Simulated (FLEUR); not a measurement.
**CoO: magnetism against the volume**

Wanted: the trend of the moments of CoO with the volume.

Main program and level: FLEUR MaX-R8.1; PBE with U = 3.5 eV on Co d; all-electron FLAPW, Dirac cores, scalar-relativistic bands.

## 1. The starting structure

Symmetry: Fm-3m, No. 225, cubic system. The conventional cell has a = 4.263 Å, b = 4.263 Å, c = 4.263 Å, α = 90.00°, β = 90.00°, γ = 90.00°. Nearest to Co lie 6 O at 2.13 Å. Nearest to O lie 6 Co at 2.13 Å. Farther neighbours and most contacts between anions are not listed.

## 2. Factor 1, start ferro +

The scan starts at the cell as given. A Hubbard U acts on the open shell, since semilocal functionals spread its electrons too much.

All lengths change alike; the factor is that of the volume. Atoms keep their fractional places. Spheres, Kmax and the mesh are the same at all points, the spheres being those of the tightest cell. inpgen writes inp.xml from crystal.txt; cutoffs, mixing, functional, smearing and local orbitals are then set in the file. The k list default-1 (kpts.xml, not shown) is a Γ-centred 8×8×8 mesh; where the ranks do not divide the number of points, some are split in two of half the weight.

The input, inp.xml:

```
<?xml version="1.0" encoding="UTF-8" standalone="no"?>
<fleurInput fleurInputVersion="0.39">
   <comment>
      CoO
   </comment>
   <calculationSetup>
      <cutoffs Kmax="4.4" Gmax="13.2" GmaxXC="13.2" numbands="0"/>
      <scfLoop itmax="110" minDistance="0.0001" maxIterBroyd="15" imix="Anderson" alpha="0.05" precondParam="0.0" spinf="2.0" sdNocoIR="T"/>
      <coreElectrons ctail="T" frcor="F" kcrel="0" coretail_lmax="0"/>
      <xcFunctional name="pbe" relativisticCorrections="F"/>
      <magnetism jspins="2"/>
      <soc l_soc="F" theta="0.0" phi="0.0" spav="F"/>
      <expertModes spex="0" secvar="F"/>
      <geometryOptimization l_f="F" forcealpha="1.0" forcemix="BFGS" epsdisp="0.00001" epsforce="0.00001"/>
      <ldaU l_linMix="F" mixParam="0.05" spinf="1.0"/>
   </calculationSetup>
   <cell>
      <bzIntegration valenceElectrons="23.0" mode="hist" fermiSmearingEnergy="0.00183747">
         <kPointListSelection listName="default-1"/>
         <xi:include xmlns:xi="http://www.w3.org/2001/XInclude" href="kpts.xml"> </xi:include>
      </bzIntegration>
      <xi:include xmlns:xi="http://www.w3.org/2001/XInclude" href="sym.xml"> </xi:include>
      <bulkLattice scale="1.0">
         <bravaisMatrix>
            <row-1>    0.0000000000000000     4.0279512345848998     4.0279512345848998</row-1>
            <row-2>    4.0279512345848998     0.0000000000000000     4.0279512345848998</row-2>
            <row-3>    4.0279512345848998     4.0279512345848998     0.0000000000000000</row-3>
         </bravaisMatrix>
      </bulkLattice>
   </cell>
   <atomSpecies>
      <species name="Cobalt (Co3.000" element="Co" atomicNumber="27">
         <mtSphere radius="2.4" gridPoints="793" logIncrement="0.015"/>
         <atomicCutoffs lmax="10" lnonsphr="8"/>
         <electronConfig flipSpins="F">
            <coreConfig>(1s1/2) (2s1/2) (2p1/2) (2p3/2)</coreConfig>
            <valenceConfig>(3s1/2) (3p1/2) (3p3/2) (4s1/2) (3d3/2) (3d5/2)</valenceConfig>
            <stateOccupation state="(3d3/2)" spinUp="2.0" spinDown="0.8"/>
            <stateOccupation state="(3d5/2)" spinUp="3.0" spinDown="1.2"/>
         </electronConfig>
         <energyParameters s="4" p="4" d="3" f="4"/>
         <ldaU l="2" U="3.5" J="0.0" l_amf="F"/>
         <lo type="SCLO" l="0" n="3" eDeriv="0"/>
         <lo type="SCLO" l="1" n="3" eDeriv="0"/>
      </species>
      <species name="Oxygen (O)" element="O" atomicNumber="8">
         <mtSphere radius="1.36" gridPoints="451" logIncrement="0.023"/>
         <atomicCutoffs lmax="6" lnonsphr="4"/>
         <electronConfig flipSpins="F">
            <coreConfig>(1s1/2)</coreConfig>
            <valenceConfig>(2s1/2) (2p1/2) (2p3/2)</valenceConfig>
            <stateOccupation state="(2p1/2)" spinUp="0.666667" spinDown="0.666667"/>
            <stateOccupation state="(2p3/2)" spinUp="1.333333" spinDown="1.333333"/>
         </electronConfig>
         <energyParameters s="2" p="2" d="3" f="4"/>
      </species>
   </atomSpecies>
   <atomGroups>
      <atomGroup species="Cobalt (Co3.000">
         <relPos label="                   1">.0000000000 .0000000000 .0000000000</relPos>
         <force calculate="T" relaxXYZ="TTT"/>
      </atomGroup>
      <atomGroup species="Oxygen (O)">
         <relPos label="                   2">1.000/2.000 1.000/2.000 1.000/2.000</relPos>
         <force calculate="T" relaxXYZ="TTT"/>
      </atomGroup>
   </atomGroups>
   <output dos="F" band="F" slice="F">
      <bandDOS minEnergy="-.5*Htr" maxEnergy="0.5*Htr" sigma="0.015" storeEVData="T"/>
      <plotting iplot="0" polar="F">
         <plot TwoD="T" vec1="  1.0  0.0  0.0" vec2="  0.0  1.0  0.0" vec3="  0.0  0.0  1.0" zero="  0.0  0.0  0.0" file="plot"/>
      </plotting>
      <moessbauerParams electricFieldGradient="F" isomerShift="F" coreHyperfine="F" valenceHyperfine="F"/>
   </output>
</fleurInput>
```

The input, crystal.txt:

```
CoO
&input film=F cartesian=F /
0.00000000000  2.13150000000  2.13150000000
2.13150000000  0.00000000000  2.13150000000
2.13150000000  2.13150000000  0.00000000000
1.8897261246
1.0 1.0 1.0

2
27 0.00000000000  0.00000000000  0.00000000000 : 3.000
8 0.50000000000  0.50000000000  0.50000000000

&kpt div1=8 div2=8 div3=8 gamma=T /
```

Run with:

```bash
> OMP_NUM_THREADS=1 inpgen -f crystal.txt > inpgen.log  # inp.xml is then edited as shown
> OMP_NUM_THREADS=1 mpirun -n 8 fleur_MPI > fleur.log
```

The program printed:

```text
Welcome to FLEUR        (www.flapw.de)
      MaX-Release 8.1          (www.max-centre.eu)

 ========== k-point set info ==========
 Selected k-point list: default-1
 k-point list type: mesh
 0 x 0 x 0
 Number of k points: 32

 ------------Calculation Setup---------------------------
 Number of MPI-tasks      :            8
 Number of PE/node        :            8
 Number of OMP-threads    :            1
 k-points in parallel     :            8
 pe's per k-point         :            1
 No of k-point loops      :            4
 Eigenvalue solver        :       lapack
 Number of basis functions:          212
 Approximate size of matrices (H+S) per k-point:         0.001 GB
 --------------------------------------------------------
 no density matrix found ... skipping LDA+U
 Reset of history
 Iteration:     1   Distance:      23.16969600 me/bohr^3
 Iteration:     2   Distance:      25.21829014 me/bohr^3
 Iteration:     3   Distance:      22.78806542 me/bohr^3
 Iteration:     4   Distance:      17.33928443 me/bohr^3
 Iteration:     5   Distance:      25.49457321 me/bohr^3
 Iteration:     6   Distance:       6.54327987 me/bohr^3
 Iteration:     7   Distance:       6.04942629 me/bohr^3
 Iteration:     8   Distance:       1.46659343 me/bohr^3
 Iteration:     9   Distance:       0.95288654 me/bohr^3
 Iteration:    10   Distance:       0.25956866 me/bohr^3
 Iteration:    11   Distance:       0.15129250 me/bohr^3
 Iteration:    12   Distance:       0.04370584 me/bohr^3
 Iteration:    13   Distance:       0.02620399 me/bohr^3
 Iteration:    14   Distance:       0.00313189 me/bohr^3
 Iteration:    15   Distance:       0.00313169 me/bohr^3
 Iteration:    16   Distance:       0.00115403 me/bohr^3
 Iteration:    17   Distance:       0.00106763 me/bohr^3
 Iteration:    18   Distance:       0.00066288 me/bohr^3
 Iteration:    19   Distance:       0.00008945 me/bohr^3

 ********************************************************************
 Run finished successfully
 Stop message:
   all done
 ********************************************************************

--- out.xml (last complete iteration) ---
<iteration numberForCurrentRun="   19" overallNumber="   19">
         [... left out ...]
         <bandgap value="0.0011694388" units="eV"/>
         <sumValenceSingleParticleEnergies value="-15.8881497395" units="Htr"/>
         <FermiEnergy value="0.3044132920" units="Htr"/>
         <valenceDensity>
            <mtCharges spin="1">
               <mtCharge atomType="1" total="9.3373214" s="1.1648039" p="3.1933641" d="4.9247993" f="0.0393345"/>
               <mtCharge atomType="2" total="2.2802264" s="0.6857878" p="1.5908966" d="0.0031226" f="0.0003595"/>
            </mtCharges>
            <mtCharges spin="2">
               <mtCharge atomType="1" total="6.6038491" s="1.1436874" p="3.1768433" d="2.2335835" f="0.0368984"/>
               <mtCharge atomType="2" total="2.0471524" s="0.6614348" p="1.3833216" d="0.0021497" f="0.0002192"/>
            </mtCharges>
            <spinDependentCharge spin="1" total="12.9994656" interstitial="1.3819177" mtSpheres="11.6175478"/>
            <spinDependentCharge spin="2" total="10.0005344" interstitial="1.3495330" mtSpheres="8.6510015"/>
            <totalCharge value="23.0000000000"/>
         </valenceDensity>
         [... left out ...]
         <magneticMomentsInMTSpheres units="muBohr">
            <globalMagMoment atomType="1" vec="0.00000   0.00000   2.73347"/>
            <localMagMoment atomType="1" vec="0.00000   0.00000   2.73347"/>
            <globalMagMoment atomType="2" vec="0.00000   0.00000   0.23307"/>
            <localMagMoment atomType="2" vec="0.00000   0.00000   0.23307"/>
         </magneticMomentsInMTSpheres>
         [... left out ...]
         <totalEnergy value="    -1468.6183899771" units="Htr">
            <sumOfEigenvalues value="     -840.3961344318">
               <coreElectrons value="-824.5079846923"/>
               <valenceElectrons value="-15.8881497395"/>
            </sumOfEigenvalues>
            <densityCoulombPotentialIntegral value="-2240.6241228254"/>
            <densityEffectivePotentialIntegral value="-2329.1623025525"/>
            <chargeDenXCDenIntegral value="-68.2628561327"/>
            <FockExchangeEnergyValence value="0.0000000000"/>
            <FockExchangeEnergyCore value="0.0000000000"/>
         [... left out ...]
            <dftUCorrection value="-0.3965530779"/>
            <tkbTimesEntropy value="0.0013362977"/>
            <freeEnergy value="-1468.6197262748"/>
            <extrapolationTo0K value="-1468.6190581260"/>
         </totalEnergy>
         [... left out ...]
         <ldaUDensityMatrixConvergence>
            <distance spin="1" distance="0.000000"/>
            <distance spin="2" distance="0.000001"/>
         </ldaUDensityMatrixConvergence>
         <densityConvergence units="me/bohr^3">
            <chargeDensity spin="1" distance="0.0000626704"/>
            <chargeDensity spin="2" distance="0.0000429185"/>
            <overallChargeDensity distance="0.0000894461"/>
            <spinDensity distance="0.0000594858"/>
         </densityConvergence>
      </iteration>
```

The job ended after 14 s (8 MPI ranks of Arm Neoverse N1, shared host; peak memory 0.38 GiB; 1.8 min of CPU time).

Numbers from this step:

```yaml
free_energy: -39963.1786 eV
program_s_band_gap_on_this_mesh_in_a_metal_only_a_level_spacing: 0.001169 eV
magnetization: 2.999 μB
final_state: ferromagnetic
largest_moment: 2.733 μB
```

After 19 cycles the largest moment stands at 2.73 μB.

## 3. Factor 1, start antiferro q=(0,0,1/2) +-

The k list default-1 (kpts.xml, not shown) is a Γ-centred 8×8×4 mesh.

Edit inp.xml of step 2 so:

```diff
@@ -17,3 +17,3 @@
    <cell>
-      <bzIntegration valenceElectrons="23.0" mode="hist" fermiSmearingEnergy="0.00183747">
+      <bzIntegration valenceElectrons="46.0" mode="hist" fermiSmearingEnergy="0.00183747">
          <kPointListSelection listName="default-1"/>
@@ -26,3 +26,3 @@
             <row-2>    4.0279512345848998     0.0000000000000000     4.0279512345848998</row-2>
-            <row-3>    4.0279512345848998     4.0279512345848998     0.0000000000000000</row-3>
+            <row-3>    8.0559024691697996     8.0559024691697996     0.0000000000000000</row-3>
          </bravaisMatrix>
@@ -39,2 +39,16 @@
             <stateOccupation state="(3d5/2)" spinUp="3.0" spinDown="1.2"/>
+         </electronConfig>
+         <energyParameters s="4" p="4" d="3" f="4"/>
+         <ldaU l="2" U="3.5" J="0.0" l_amf="F"/>
+         <lo type="SCLO" l="0" n="3" eDeriv="0"/>
+         <lo type="SCLO" l="1" n="3" eDeriv="0"/>
+      </species>
+      <species name="Cobalt (Co-3.000" element="Co" atomicNumber="27">
+         <mtSphere radius="2.4" gridPoints="793" logIncrement="0.015"/>
+         <atomicCutoffs lmax="10" lnonsphr="8"/>
+         <electronConfig flipSpins="F">
+            <coreConfig>(1s1/2) (2s1/2) (2p1/2) (2p3/2)</coreConfig>
+            <valenceConfig>(3s1/2) (3p1/2) (3p3/2) (4s1/2) (3d3/2) (3d5/2)</valenceConfig>
+            <stateOccupation state="(3d3/2)" spinUp="0.8" spinDown="2.0"/>
+            <stateOccupation state="(3d5/2)" spinUp="1.2" spinDown="3.0"/>
          </electronConfig>
@@ -62,4 +76,9 @@
       </atomGroup>
+      <atomGroup species="Cobalt (Co-3.000">
+         <relPos label="                   2">.0000000000 .0000000000 1.000/2.000</relPos>
+         <force calculate="T" relaxXYZ="TTT"/>
+      </atomGroup>
       <atomGroup species="Oxygen (O)">
-         <relPos label="                   2">1.000/2.000 1.000/2.000 1.000/2.000</relPos>
+         <relPos label="                   3">1.000/2.000 1.000/2.000 1.000/4.000</relPos>
+         <relPos label="                   4">1.000/2.000 1.000/2.000 -1.000/4.000</relPos>
          <force calculate="T" relaxXYZ="TTT"/>
```

The input, crystal.txt:

```
CoO
&input film=F cartesian=F /
0.00000000000  2.13150000000  2.13150000000
2.13150000000  0.00000000000  2.13150000000
4.26300000000  4.26300000000  0.00000000000
1.8897261246
1.0 1.0 1.0

4
27 0.00000000000  0.00000000000  0.00000000000 : 3.000
27 0.00000000000  0.00000000000  0.50000000000 : -3.000
8 0.50000000000  0.50000000000  0.25000000000
8 0.50000000000  0.50000000000  0.75000000000

&kpt div1=8 div2=8 div3=4 gamma=T /
```

The program printed:

```text
[banner, memory and clock lines left out]
Welcome to FLEUR        (www.flapw.de)
      MaX-Release 8.1          (www.max-centre.eu)

 ========== k-point set info ==========
 Selected k-point list: default-1
 k-point list type: mesh
 0 x 0 x 0
 Number of k points: 80

 [... set-up left out ...]
 no density matrix found ... skipping LDA+U
 Reset of history
 Iteration:     1   Distance:      25.80896558 me/bohr^3
 Iteration:     2   Distance:      25.07473501 me/bohr^3
 Iteration:     3   Distance:      22.67461622 me/bohr^3
 Iteration:     4   Distance:      14.91851148 me/bohr^3
 Iteration:     5   Distance:      14.28094194 me/bohr^3
 Iteration:     6   Distance:       9.46719796 me/bohr^3
 Iteration:     7   Distance:       9.21329320 me/bohr^3
 Iteration:     8   Distance:       8.06454033 me/bohr^3
[... lines left out ...]
[... 19 iterations left out ...]
[... lines left out ...]
 Iteration:    34   Distance:       0.00013561 me/bohr^3
 Iteration:    35   Distance:       0.00018047 me/bohr^3
 Iteration:    36   Distance:       0.00015310 me/bohr^3
 Iteration:    37   Distance:       0.00015959 me/bohr^3
 Iteration:    38   Distance:       0.00012085 me/bohr^3
 Iteration:    39   Distance:       0.00006838 me/bohr^3

 ********************************************************************
 Run finished successfully
 Stop message:
   all done
 ********************************************************************

--- out.xml (last complete iteration) ---
<iteration numberForCurrentRun="   39" overallNumber="   39">
         [... left out ...]
         <bandgap value="0.0000186039" units="eV"/>
         <sumValenceSingleParticleEnergies value="-31.7165154320" units="Htr"/>
         <FermiEnergy value="0.3035675151" units="Htr"/>
         [... left out ...]
         <magneticMomentsInMTSpheres units="muBohr">
            <globalMagMoment atomType="1" vec="0.00000   0.00000   2.64229"/>
            <globalMagMoment atomType="2" vec="0.00000   0.00000  -2.64229"/>
            <globalMagMoment atomType="3" vec="0.00000   0.00000   0.00000"/>
         </magneticMomentsInMTSpheres>
         [... left out ...]
         <totalEnergy value="    -2937.2395644501" units="Htr">
            <sumOfEigenvalues value="    -1680.6928975987">
               <coreElectrons value="-1648.9763821667"/>
               <valenceElectrons value="-31.7165154320"/>
            </sumOfEigenvalues>
         [... left out ...]
            <freeEnergy value="-2937.2420744695"/>
            <extrapolationTo0K value="-2937.2408194598"/>
         </totalEnergy>
         [... left out ...]
         <ldaUDensityMatrixConvergence>
            <distance spin="1" distance="0.000004"/>
            <distance spin="2" distance="0.000004"/>
         </ldaUDensityMatrixConvergence>
         <densityConvergence units="me/bohr^3">
            <chargeDensity spin="1" distance="0.0000399487"/>
            <chargeDensity spin="2" distance="0.0000400623"/>
            <overallChargeDensity distance="0.0000683830"/>
            <spinDensity distance="0.0000415396"/>
         </densityConvergence>
      </iteration>
```

The job ended after 2.1 min (8 MPI ranks; peak memory 0.64 GiB).

Spin moment in the muffin-tin sphere by atom:

```
atom  spin moment in the muffin-tin sphere (μB)
 Co1                                       2.64
 Co2                                      -2.64
  O3                                       0.00
  O4                                       0.00
```

Numbers from this step:

```yaml
free_energy: -79926.4286 eV
program_s_band_gap_on_this_mesh_in_a_metal_only_a_level_spacing: 1.86e-5 eV
magnetization: 0 μB
final_state: antiferromagnetic
```

After 39 cycles the largest moment stands at 2.64 μB.

[end of part 1 of 2]

[Logs and program files are shortened in this print: banners, set-up blocks, solver, clock and traceback lines can be left out without a mark of their own.]

[Logs are printed without paths, hosts, clocks, repeated set-up lines and the standing remarks that a program may print on its own settings, such as how far it seeks lower states.]

[Hosts, paths, dates, database ids (printed as entryN), source tags and the programs' standing remarks are cut or masked in the printed files.]

[Where a cell is said to come from a database of computed structures, the database is the Materials Project.]
